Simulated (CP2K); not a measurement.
**Near-edge X-ray absorption of isobutane by TDDFT**

Where do the core excitations of isobutane lie (C K edge), and which settings decide that?

Main program and level: CP2K 2026.2; linear-response TDDFT with core-valence separation, all-electron GAPW.

This is a report of a sequence of runs, with most program output left out.

## (1) Starting point

Bond lengths: C1–C2 1.527 Å, C2–C3 1.527 Å, C2–C4 1.527 Å, C1–H5 1.095 Å, C1–H6 1.095 Å, C1–H7 1.095 Å, C2–H8 1.097 Å, C3–H9 1.095 Å, C3–H10 1.095 Å, C3–H11 1.095 Å, C4–H12 1.095 Å, C4–H13 1.095 Å, C4–H14 1.095 Å. Angles: C1–C2–C3 110.6°, C1–C2–C4 110.6°, C1–C2–H8 108.3°, C3–C2–C4 110.6°, C3–C2–H8 108.3°, C4–C2–H8 108.3°, C2–C1–H5 110.8°, C2–C1–H6 111.3°, C2–C1–H7 110.8°, H5–C1–H6 108.0°, H5–C1–H7 107.8°, H6–C1–H7 108.0°, C2–C3–H9 110.8°, C2–C3–H10 111.3°.

## (2) Geometry

The start structure is a rough guess, built from the bonding pattern.

Contents of run.inp:

```
&GLOBAL
  PROJECT mol
  RUN_TYPE GEO_OPT
  PRINT_LEVEL LOW
  PREFERRED_DIAG_LIBRARY SCALAPACK
&END GLOBAL
&MOTION
  &GEO_OPT
    OPTIMIZER BFGS
    MAX_ITER 60
    MAX_FORCE 6.0E-4
    MAX_DR 6.0E-3
    RMS_DR 3.0E-3
  &END GEO_OPT
&END MOTION
&FORCE_EVAL
  &DFT
    BASIS_SET_FILE_NAME BASIS_MOLOPT_UZH
    POTENTIAL_FILE_NAME POTENTIAL_UZH
    CHARGE 0
    &MGRID
      CUTOFF 320
      REL_CUTOFF 40
    &END MGRID
    &SCF
      EPS_SCF 1.0E-6
      MAX_SCF 60
    &END SCF
    &XC
      &XC_FUNCTIONAL PBE
      &END XC_FUNCTIONAL
    &END XC
  &END DFT
  &SUBSYS
    &CELL
      ABC 12 12 12
      PERIODIC XYZ
    &END CELL
    &TOPOLOGY
      &CENTER_COORDINATES
      &END CENTER_COORDINATES
    &END TOPOLOGY
    &COORD
      C    -0.036000    1.365400   -0.490400
      C     0.029400    0.120300    0.391300
      C     1.262400   -0.714100    0.051500
      C    -1.241300   -0.712800    0.239100
      H     0.861100    1.980200   -0.361800
      H    -0.115600    1.099700   -1.550100
      H    -0.903400    1.981100   -0.229700
      H     0.107900    0.441900    1.437100
      H     2.177600   -0.128200    0.187600
      H     1.234400   -1.062200   -0.986700
      H     1.328100   -1.592800    0.701700
      H    -1.210400   -1.591500    0.891900
      H    -2.125400   -0.126000    0.510000
      H    -1.368700   -1.060900   -0.791600
    &END COORD
    &KIND C
      BASIS_SET TZV2P-MOLOPT-PBE-GTH-q4
      POTENTIAL GTH-PBE-q4
    &END KIND
    &KIND H
      BASIS_SET TZV2P-MOLOPT-PBE-GTH-q1
      POTENTIAL GTH-PBE-q1
    &END KIND
  &END SUBSYS
&END FORCE_EVAL
```

Launch:

```console
$ OMP_NUM_THREADS=2 cp2k.psmp -i run.inp -o run.out
```

Wall time 72 s (2 threads of Arm Neoverse V1, shared host); peak memory 0.99 GiB; 2 min of CPU time.

The optimisation converged. Bond lengths (Å): C1–C2 1.532, C2–C3 1.532, C2–C4 1.533, C–H 1.100 to 1.104.

## (3) C K edge, PBEh(45%), aug-cc-pVDZ

One atom of each bonding pattern is excited: C1 (bonded to C and 3 H), counted 3 times and C2 (bonded to 3 C and H).

Contents of run.inp:

```
&GLOBAL
  PROJECT mol
  RUN_TYPE ENERGY
  PRINT_LEVEL LOW
  PREFERRED_DIAG_LIBRARY SCALAPACK
&END GLOBAL
&FORCE_EVAL
  &DFT
    BASIS_SET_FILE_NAME EMSL_BASIS_SETS
    POTENTIAL_FILE_NAME POTENTIAL
    AUTO_BASIS RI_XAS MEDIUM
    CHARGE 0
    &MGRID
      CUTOFF 300
      REL_CUTOFF 50
      NGRIDS 5
    &END MGRID
    &QS
      METHOD GAPW
    &END QS
    &POISSON
      PERIODIC NONE
      PSOLVER WAVELET
    &END POISSON
    &SCF
      SCF_GUESS ATOMIC
      EPS_SCF 1.0E-07
      MAX_SCF 60
    &END SCF
    &XC
      &XC_FUNCTIONAL
        &HYB_GGA_XC_PBEH
          _BETA 0.45
        &END HYB_GGA_XC_PBEH
      &END XC_FUNCTIONAL
      &HF
        FRACTION 0.45
        &MEMORY
          MAX_MEMORY 6000
        &END MEMORY
      &END HF
    &END XC
    &XAS_TDP
      &DONOR_STATES
        DEFINE_EXCITED BY_INDEX
        ATOM_LIST 1 2
        STATE_TYPES 1s 1s
        N_SEARCH 4
        LOCALIZE
      &END DONOR_STATES
      TAMM_DANCOFF T
      N_EXCITED 30
      GRID C 150 200
      &KERNEL
        RI_REGION 3
        &XC_FUNCTIONAL
          &HYB_GGA_XC_PBEH
            _BETA 0.45
          &END HYB_GGA_XC_PBEH
        &END XC_FUNCTIONAL
        &EXACT_EXCHANGE
          FRACTION 0.45
        &END EXACT_EXCHANGE
      &END KERNEL
    &END XAS_TDP
    &LOCALIZE
    &END LOCALIZE
  &END DFT
  &SUBSYS
    &CELL
      ABC 13 13 13
      PERIODIC NONE
    &END CELL
    &TOPOLOGY
      &CENTER_COORDINATES
      &END CENTER_COORDINATES
    &END TOPOLOGY
    &COORD
      C    -0.035165    1.375671   -0.487376
      C     0.028962    0.119305    0.387347
      C     1.269896   -0.716932    0.057819
      C    -1.248539   -0.715395    0.246202
      H     0.865892    1.994517   -0.368635
      H    -0.115285    1.103526   -1.552005
      H    -0.908055    1.995379   -0.235941
      H     0.108000    0.442786    1.439716
      H     2.192720   -0.132659    0.185425
      H     1.237412   -1.064483   -0.987152
      H     1.338893   -1.605047    0.702373
      H    -1.221234   -1.603395    0.894080
      H    -2.141326   -0.130192    0.509996
      H    -1.372170   -1.063080   -0.791846
    &END COORD
    &KIND C
      BASIS_SET aug-cc-pVDZ
      POTENTIAL ALL
    &END KIND
    &KIND H
      BASIS_SET aug-cc-pVDZ
      POTENTIAL ALL
    &END KIND
  &END SUBSYS
&END FORCE_EVAL
```

Elapsed: 74 s, on 2 threads; peak memory 1.9 GiB; 2.2 min of CPU time.

182 basis functions. The leading line of an atom is its first one with 35 % of the strongest within 2.5 eV of its lowest line over the strength cut. The first lines with a strength over 0.0015, states within 0.01 eV together:

| atom | energy (eV) | states | strength, one atom |
| --- | --- | --- | --- |
| C1 (bonded to C and 3 H), 3 alike | 283.44 | 1 | 0.0064 |
|  | 284.15 | 1 | 0.0150 |
|  | 284.24 | 1 | 0.0180 |
|  | 285.04 | 1 | 0.0055 |
|  | 285.10 | 1 | 0.0046 |
|  | 285.27 | 1 | 0.0030 |
|  | 285.54 | 1 | 0.0016 |
| C2 (bonded to 3 C and H) | 283.96 | 1 | 0.0121 |
|  | 284.81 | 1 | 0.0020 |
|  | 285.06 | 2 | 0.0044 |
|  | 285.66 | 2 | 0.0110 |
|  | 286.36 | 1 | 0.0050 |
|  | 286.75 | 1 | 0.0166 |
|  | 286.83 | 3 | 0.0094 |

On this uncorrected scale the thresholds (GW2X ionisation energy less its shift, from the run below) lie at C1 285.4 and C2 285.9 eV; lines above them are discretised continuum.

Broadened with Gaussians of full width 0.5 eV, alike atoms added (oscillator strength per eV; rows of zeros left out):

| E (eV) | sum | C1 | C2 |
| --- | --- | --- | --- |
| 283.00 | 0.004 | 0.004 | 0.000 |
| 283.25 | 0.024 | 0.024 | 0.000 |
| 283.50 | 0.038 | 0.036 | 0.002 |
| 283.75 | 0.047 | 0.034 | 0.014 |
| 284.00 | 0.142 | 0.120 | 0.022 |
| 284.25 | 0.189 | 0.180 | 0.009 |
| 284.50 | 0.082 | 0.079 | 0.003 |
| 284.75 | 0.039 | 0.032 | 0.007 |
| 285.00 | 0.073 | 0.063 | 0.011 |
| 285.25 | 0.070 | 0.060 | 0.009 |
| 285.50 | 0.052 | 0.034 | 0.017 |
| 285.75 | 0.052 | 0.032 | 0.020 |
| 286.00 | 0.052 | 0.043 | 0.008 |
| 286.25 | 0.097 | 0.086 | 0.011 |
| 286.50 | 0.132 | 0.104 | 0.028 |
| 286.75 | 0.161 | 0.110 | 0.050 |
| 287.00 | 0.137 | 0.090 | 0.047 |
| 287.25 | 0.110 | 0.050 | 0.060 |
| 287.50 | 0.113 | 0.069 | 0.044 |
| 287.75 | 0.102 | 0.085 | 0.017 |
| 288.00 | 0.055 | 0.039 | 0.015 |
| 288.25 | 0.036 | 0.027 | 0.009 |
| 288.50 | 0.053 | 0.050 | 0.003 |
| 288.75 | 0.088 | 0.079 | 0.009 |
| 289.00 | 0.089 | 0.055 | 0.033 |
| 289.25 | 0.081 | 0.028 | 0.053 |

## (4) GW2X correction, C K edge

Changed: GW2X switched on. The orbitals of the earlier run with this functional and basis are copied in, so most of the SCF is skipped.

Changes to run.inp since step 3:

```diff
@@ -25,3 +25,3 @@
     &SCF
-      SCF_GUESS ATOMIC
+      SCF_GUESS RESTART
       EPS_SCF 1.0E-07
@@ -64,2 +64,4 @@
       &END KERNEL
+      &GW2X
+      &END GW2X
     &END XAS_TDP
```

Elapsed: 28 s, on 2 threads; peak memory 1.9 GiB.

The closing ENERGY line (-157.306 Ha) differs from the SCF total energy (-158.300 Ha); it is printed after the GW2X step and isn't used here.

Against PBEh(45%) in aug-cc-pVDZ, the leading lines move by +6.27 eV (C1, to 289.71) and +5.84 eV (C2, to 289.80).

| atom | GW2X shift (eV) | core ionisation energy (eV) | leading line (eV) | term value (eV) |
| --- | --- | --- | --- | --- |
| C1 | 6.27 | 291.65 | 289.71 | 1.94 |
| C2 | 5.84 | 291.70 | 289.80 | 1.90 |

## (5) Another functional, C K edge

Changed: functional from PBEh(45%) to PBE0.

Changes to run.inp since step 3:

```diff
@@ -32,3 +32,2 @@
         &HYB_GGA_XC_PBEH
-          _BETA 0.45
         &END HYB_GGA_XC_PBEH
@@ -36,3 +35,3 @@
       &HF
-        FRACTION 0.45
+        FRACTION 0.25
         &MEMORY
@@ -57,3 +56,2 @@
           &HYB_GGA_XC_PBEH
-            _BETA 0.45
           &END HYB_GGA_XC_PBEH
@@ -61,3 +59,3 @@
         &EXACT_EXCHANGE
-          FRACTION 0.45
+          FRACTION 0.25
         &END EXACT_EXCHANGE
```

Elapsed: 72 s, on 2 threads; peak memory 1.9 GiB; 2.1 min of CPU time.

Against PBEh(45%) in aug-cc-pVDZ, the leading lines move by -6.55 eV (C1, to 276.89) and -6.61 eV (C2, to 277.35); the strength of C1's goes from 0.0064 to 0.0028. The next line of C1 over the strength cut lies 0.64 eV higher, against 0.71.

## (6) Another basis, C K edge

Changed: basis from aug-cc-pVDZ to pc-1.

Changes to run.inp since step 3:

```diff
@@ -94,3 +94,3 @@
     &KIND C
-      BASIS_SET aug-cc-pVDZ
+      BASIS_SET pc-1
       POTENTIAL ALL
@@ -98,3 +98,3 @@
     &KIND H
-      BASIS_SET aug-cc-pVDZ
+      BASIS_SET pc-1
       POTENTIAL ALL
```

Run time: 39 s. Hardware: 2 threads; peak memory 1.2 GiB; 62 s of CPU time.

Against PBEh(45%) in aug-cc-pVDZ, the leading line moves by +0.39 eV, to 284.35 eV; the strength of C2's goes from 0.0121 to 0.0218. For C1 the rule picks another line of the list in the two runs, so no shift is given. The next line of C2 over the strength cut lies 1.33 eV higher, against 0.85.

| atom | energy (eV) | states | strength, one atom |
| --- | --- | --- | --- |
| C1 (bonded to C and 3 H), 3 alike | 283.97 | 1 | 0.0125 |
|  | 284.64 | 1 | 0.0361 |
|  | 284.69 | 1 | 0.0384 |
|  | 286.47 | 1 | 0.0161 |
| C2 (bonded to 3 C and H) | 284.35 | 1 | 0.0218 |
|  | 285.68 | 1 | 0.0063 |
|  | 286.29 | 2 | 0.0522 |
|  | 286.54 | 2 | 0.0048 |

## (7) Scalar relativity, C K edge

Changed: relativity from none to ZORA.

Changes to run.inp since step 3:

```diff
@@ -29,2 +29,7 @@
     &END SCF
+    &RELATIVISTIC
+      METHOD ZORA
+      ZORA_TYPE MP
+      TRANSFORMATION ATOM
+    &END RELATIVISTIC
     &XC
```

Run time: 75 s. Hardware: 2 threads; peak memory 1.9 GiB; 2.2 min of CPU time.

Against PBEh(45%) in aug-cc-pVDZ, the leading lines move by +0.30 eV (C1, to 283.74) and +0.30 eV (C2, to 284.26).

## (8) A changed run, C K edge

In this try the input is made faulty on purpose, to show what that does.

Changes to run.inp since step 3:

```diff
@@ -25,3 +25,3 @@
     &SCF
-      SCF_GUESS ATOMIC
+      SCF_GUESS RESTART
       EPS_SCF 1.0E-07
@@ -48,3 +48,2 @@
         N_SEARCH 4
-        LOCALIZE
       &END DONOR_STATES
@@ -65,4 +64,2 @@
     &END XAS_TDP
-    &LOCALIZE
-    &END LOCALIZE
   &END DFT
```

The job ended after 26 s (2 threads; peak memory 1.8 GiB; 46 s of CPU time).

The input has a fault: the core orbitals of equivalent atoms are not localised. Against PBEh(45%) in aug-cc-pVDZ, the leading lines move by +0.95 eV (C1, to 284.39) and +0.01 eV (C2, to 283.97); the strength of C1's goes from 0.0064 to 0.0018, so the two may not be the same state. The next line of C1 over the strength cut lies 1.40 eV higher, against 0.71.

The donor orbital has only 63 % of its charge on the excited atom.

| atom | energy (eV) | states | strength, one atom |
| --- | --- | --- | --- |
| C1 (bonded to C and 3 H), 3 alike | 284.39 | 1 | 0.0018 |
|  | 285.79 | 1 | 0.0023 |
|  | 286.11 | 1 | 0.0023 |
|  | 286.63 | 1 | 0.0018 |
| C2 (bonded to 3 C and H) | 283.97 | 1 | 0.0121 |
|  | 284.81 | 1 | 0.0021 |
|  | 285.06 | 2 | 0.0043 |
|  | 285.66 | 2 | 0.0114 |

## (9) The C K edge level by level

| level | exact exchange (%) | C1 (eV) | C2 (eV) |
| --- | --- | --- | --- |
| PBE0 | 25 | 276.89 | 277.35 |
| PBEh(45%) | 45 | 283.44 | 283.96 |
| PBEh(45%) + GW2X | 45 | 289.71 | 289.80 |

Leading lines.

## (10) Outcome

- C 1s ionisation energy, PBEh(45%) + GW2X: C1 291.65 and C2 291.70 eV
- C K edge, leading lines, PBEh(45%) + GW2X: C1 289.71 eV and C2 289.80 eV

ZORA raises the C K line by 0.30 eV in this basis. At the C K edge the leading line of C1 moves from 276.9 eV (PBE0) to 283.4 eV (PBEh(45%)); with GW2X it lies at 289.7 eV (PBEh(45%)). At PBEh(45%) + GW2X the leading lines run from C1 (bonded to C and 3 H) to C2 (bonded to 3 C and H) over 0.09 eV. Lines are vertical, at one geometry, with no vibrational structure. GW2X ionisation energies and lines can be off by 1 to 2 eV either way, and a good line position may hide errors that cancel. These values hold no scalar relativity, about 0.1 eV for C 1s. Rydberg lines, and the discretised continuum above threshold, depend on the basis and the box.

[Logs are printed without paths, hosts, clocks, repeated set-up lines and the standing remarks that a program may print on its own settings, such as how far it seeks lower states.]

[Hosts, paths, dates, database ids (printed as entryN), source tags and the programs' standing remarks are cut or masked in the printed files.]
